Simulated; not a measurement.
# Simulated STM of Zr(0001)-(2x2)-Au, hcp site, part 3 of 3

Aim: Tersoff-Hamann images and vacuum spectra of Zr(0001)-(2x2)-Au, hcp site.

Plane-wave DFT, PBE-D3(BJ), built-in PAW (the session's first sound run).

So far, work function, upper face (eV): step 2 (relaxation, PBE D3(BJ)) 4.18; step 3 (band densities for the images, PBE D3(BJ)) 4.18; step 4 (another functional: hamiltonian.xc = "r2scan") 4.17; step 5 (another functional: hamiltonian.xc = "rpbe") 4.04.

### Step 7. The same run with other settings: scf.lower_state_search = "off"

Another changed input: it repeats the earlier run that gave the images with scf.lower_state_search to off; its output block differs too.

Contents of input.yaml:

```yaml
crystal:
  lattice:
    - [6.46, 0.0, 0.0]
    - [3.23, 5.5945241084, 0.0]
    - [0.0, 0.0, 27.2834993265]
  atoms:
    - { symbol: Zr, position: [0.3333333333, 0.3333333333, 0.3115436146] }
    - { symbol: Zr, position: [0.3333333333, 0.8333333333, 0.3115436146] }
    - { symbol: Zr, position: [0.8333333333, 0.3333333333, 0.3115436146] }
    - { symbol: Zr, position: [0.8333333333, 0.8333333333, 0.3115436146] }
    - { symbol: Zr, position: [0.0, 0.0, 0.4058385205] }
    - { symbol: Zr, position: [0.0, 0.5, 0.4058385205] }
    - { symbol: Zr, position: [0.5, 0.0, 0.4058385205] }
    - { symbol: Zr, position: [0.5, 0.5, 0.4058385205] }
    - { symbol: Zr, position: [0.3333333333, 0.3333333333, 0.5011613191] }
    - { symbol: Zr, position: [0.3291805939, 0.835409703, 0.5007065728] }
    - { symbol: Zr, position: [0.835409703, 0.3291805939, 0.5007065728] }
    - { symbol: Zr, position: [0.835409703, 0.835409703, 0.5007065728] }
    - { symbol: Zr, position: [0.0, 0.0, 0.59208887] }
    - { symbol: Zr, position: [-0.0062820938, 0.5031410469, 0.5906801151] }
    - { symbol: Zr, position: [0.5031410469, -0.0062820938, 0.5906801151] }
    - { symbol: Zr, position: [0.5031410469, 0.5031410469, 0.5906801151] }
    - { symbol: Au, position: [0.3333333333, 0.3333333333, 0.6656091665] }
kpoints:
  mp_grid: { grid: [12, 12, 1] }
hamiltonian:
  xc: pbe
  dispersion: d3bj
scf:
  occupations: { method: fermi_dirac, width: 0.05 }
  convergence: { dr2_threshold: 1.0e-09 }
  n_extra_bands: 33
  lower_state_search: "off"
efield:
  axis: 3
  dipole_correction: true
  ramp_position: 0.97
  ramp_width: 0.06
output:
  band_densities: [{ e_range: [-1.0, 0] }, { e_range: [0, 1.0] }]
  write_potential: true
  write_density: true
  volumetric_format: npy
```

Launch:

```bash
> dft run input.yaml --threads 4 --pin off --max-ram 12288MiB --backend cpu --events-out ev --progress --plain --runs-dir out
```

Wall time 43 s (4 threads of Intel Xeon Platinum 8559C (Emerald Rapids), shared host); peak memory 4.5 GiB.

Numbers from this step:

```
energy at zero smearing        : -80091.0703 eV
work function, upper face      : 4.182 eV
work function, lower face      : 4.206 eV
dipole along the normal        : 0.004778 e·Å
decay constant at -1 V         : 1.173 Å⁻¹
decay constant at +1 V         : 1.035 Å⁻¹
step between the vacuum levels : -0.02392 eV
```

Tip height over the top atom over a1 and a2. Constant current at the density 1.820e-05 e/Å^3, sample bias -1 V.

Values in Å, 12 rows by 16 columns, each cell a mean:
```
3.31 3.32 3.33 3.36 3.39 3.42 3.45 3.47 3.47 3.46 3.45 3.42 3.39 3.36 3.33 3.32
3.34 3.35 3.35 3.35 3.35 3.35 3.35 3.36 3.36 3.36 3.35 3.35 3.35 3.35 3.34 3.34
3.40 3.41 3.42 3.41 3.38 3.36 3.33 3.30 3.28 3.27 3.27 3.28 3.30 3.33 3.36 3.39
3.47 3.50 3.51 3.50 3.48 3.44 3.39 3.33 3.28 3.24 3.23 3.24 3.27 3.32 3.38 3.43
3.52 3.56 3.60 3.61 3.59 3.55 3.50 3.42 3.35 3.28 3.24 3.23 3.26 3.32 3.40 3.47
3.54 3.61 3.66 3.68 3.68 3.66 3.61 3.54 3.46 3.37 3.30 3.27 3.27 3.32 3.40 3.48
3.54 3.62 3.69 3.73 3.74 3.73 3.70 3.64 3.57 3.48 3.39 3.33 3.30 3.33 3.39 3.47
3.51 3.59 3.67 3.73 3.76 3.77 3.75 3.71 3.65 3.57 3.48 3.40 3.35 3.34 3.38 3.45
3.46 3.54 3.63 3.69 3.74 3.76 3.76 3.74 3.69 3.62 3.54 3.46 3.39 3.35 3.36 3.40
3.40 3.46 3.55 3.62 3.67 3.71 3.73 3.72 3.69 3.63 3.57 3.49 3.42 3.36 3.34 3.36
3.34 3.38 3.45 3.52 3.58 3.62 3.65 3.66 3.64 3.61 3.56 3.49 3.43 3.37 3.33 3.32
3.31 3.33 3.37 3.41 3.46 3.51 3.54 3.56 3.56 3.54 3.51 3.46 3.41 3.37 3.33 3.31
```
Columns: a1 from 0 to 0.978; rows upwards: a2 from 0 to 0.978.

Tip height over the top atom over a1 and a2. Constant current at the density 6.593e-05 e/Å^3, sample bias +1 V.

Ten even steps from '_' (2.81 Å) to '@' (3.99 Å):
```
______....::--====++++++++++++====--::....____
________....::----======++======----::....____
............::::::------====------::::::......
............::::::::::::------::::::::::::....
::::----::::::::::::::::::::::::::::::::::::::
--========------::::::::..........::::::::----
====++++++++====----::::............::::----==
++++********++++====--::::..........::::--====
++****########****++==----::........::----==++
****######%%######**++====--::......::--====++
**####%%%%%%%%%%%%##**++++==--::....::--==++++
**##%%%%%%@@@@@@%%%%##**++==--::::::::::--==++
**##%%%%@@@@@@@@@@%%%%##**++==--::::::::--==++
**####%%@@@@@@@@@@@@%%%%##**++==--::::::--==++
++**##%%@@@@@@@@@@@@@@%%%%##**==--::::::::--==
==**##%%%%@@@@@@@@@@@@@@%%##**++==--::::::--==
==++**##%%%%@@@@@@@@@@@@%%####++==--::::::::--
--==++**##%%%%@@@@@@@@@@%%%%##**++--::......::
::--==++**##%%%%@@@@@@%%%%####**++==::........
..::--==++**##%%%%%%%%%%%%####**++==--....__..
__..::--==++**######%%%%####****++==--....____
____..::--==++****########****++====::....____
______..::--====++**********++++==--::....____
```
Columns: a1 from 0 to 0.978; rows upwards: a2 from 0 to 0.978.

| quantity | this run | earlier run | difference |
| --- | --- | --- | --- |
| work function, upper face (eV) | 4.182 | 4.182 | 1.4e-11 |
| work function, lower face (eV) | 4.206 | 4.206 | -8.3e-11 |
| dipole along the normal (e·Å) | 0.004778 | 0.004778 | -1.9e-11 |
| decay constant at -1 V (Å⁻¹) | 1.173 | 1.173 | 6.7e-12 |
| corrugation at -1 V, setpoint from 3.5 Å (Å) | 0.5574 | 0.5574 | -1.2e-10 |
| decay constant at +1 V (Å⁻¹) | 1.035 | 1.035 | -8.9e-9 |
| corrugation at +1 V, setpoint from 3.5 Å (Å) | 1.183 | 1.183 | 1.4e-5 |

Nothing in the table moves by 0.01 in its unit (for the dipole 0.5 % and 5e-5 e·Å).

### Step 8. Summary of results

- work function: 4.18 eV
- filled states, sample bias -0.3 V, setpoint the mean density at 3.5 Å: corrugation 0.45 Å, highest over Au
- filled states, sample bias -1 V, setpoint the mean density at 3.5 Å: corrugation 0.56 Å, highest over Au
- filled states, sample bias -2 V, setpoint the mean density at 3.5 Å: corrugation 0.77 Å, highest over Au
- empty states, sample bias +0.3 V, setpoint the mean density at 3.5 Å: corrugation 0.89 Å, highest over Au
- empty states, sample bias +1 V, setpoint the mean density at 3.5 Å: corrugation 1.2 Å, highest over Au
- empty states, sample bias +2 V, setpoint the mean density at 3.5 Å: corrugation 1.4 Å, highest over Au

**Reading.** The bright spots lie over Au in the filled states and over Au in the empty states, with corrugations from 0.45 to 1.4 Å. Between 3 and 5 Å the density falls as exp(−2κz) with κ from 0.97 to 1.21 Å⁻¹, so the current drops by a factor of 6.9 to 11 per ångström. The Tersoff-Hamann model takes an s-wave tip and leaves out forces between tip and sample. The in-plane cell was held at the value typed in, not relaxed. Spin-orbit coupling is left out, which matters for the bands of elements this heavy.

[Logs are printed without paths, hosts, clocks, repeated set-up lines and the standing remarks that a program may print on its own settings, such as how far it seeks lower states.]

[Hosts, paths, dates, database ids (printed as entryN), source tags and the programs' standing remarks are cut or masked in the printed files.]
